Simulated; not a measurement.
Records of electronic-structure calculations.

## Ta3PtC, from a guessed structure to a relaxed one

It takes space group Pm-3m (No. 221, cubic). Conventional cell: a = 4.234 Å, b = 4.234 Å, c = 4.234 Å, α = 90.00°, β = 90.00°, γ = 90.00°. Nearest to Pt lie 12 Ta at 2.99 Å. Nearest to Ta lie 2 C at 2.12 Å and 4 Pt at 2.99 Å and 8 Ta at 2.99 Å. C has 6 Ta at 2.12 Å nearest. Farther neighbours are not listed.

```
Pt Ta C
1.0
     4.23436    0.00000    0.00000
     0.00000    4.23436    0.00000
     0.00000    0.00000    4.23436
Pt Ta C
1 3 1
Direct
  0.00000 0.00000 0.00000
  0.50000 0.50000 0.00000
  0.00000 0.50000 0.50000
  0.50000 0.00000 0.50000
  0.50000 0.50000 0.50000
```

```yaml
method: DFT, r2SCAN, plane-wave PAW, files of the set soft_1, scalar-relativistic, no spin, cell and ions relaxed at zero pressure; PAW set soft_1
program: unnamed code
settings: cutoff 500 eV, 6×6×6 k-mesh, Fermi-Dirac occupations, smearing width 0.05 eV, PAW set soft 1
cost: 1 run, 11 s in all on 4 threads of Arm Neoverse V2, shared host (the runs of this entry)
notes: Spin-orbit coupling is left out, which can matter for elements this heavy. The runs have no spin, and magnetism wasn’t tested.
space_group_relaxed: Pm-3m
conventional_cell: a = 4.234, b = 4.234, c = 4.234 Å; α = 90.0°, β = 90.0°, γ = 90.0°
volume_per_atom: 15.18 Å³ (guess 16.19)
```

Ta3PtC relaxes to Pm-3m with a = 4.234, b = 4.234 and c = 4.234 Å. The guessed volume was 7 % too large.

[Logs are printed without paths, hosts, clocks, repeated set-up lines and the standing remarks that a program may print on its own settings, such as how far it seeks lower states.]

[Hosts, paths, dates, database ids (printed as entryN), source tags and the programs' standing remarks are cut or masked in the printed files.]
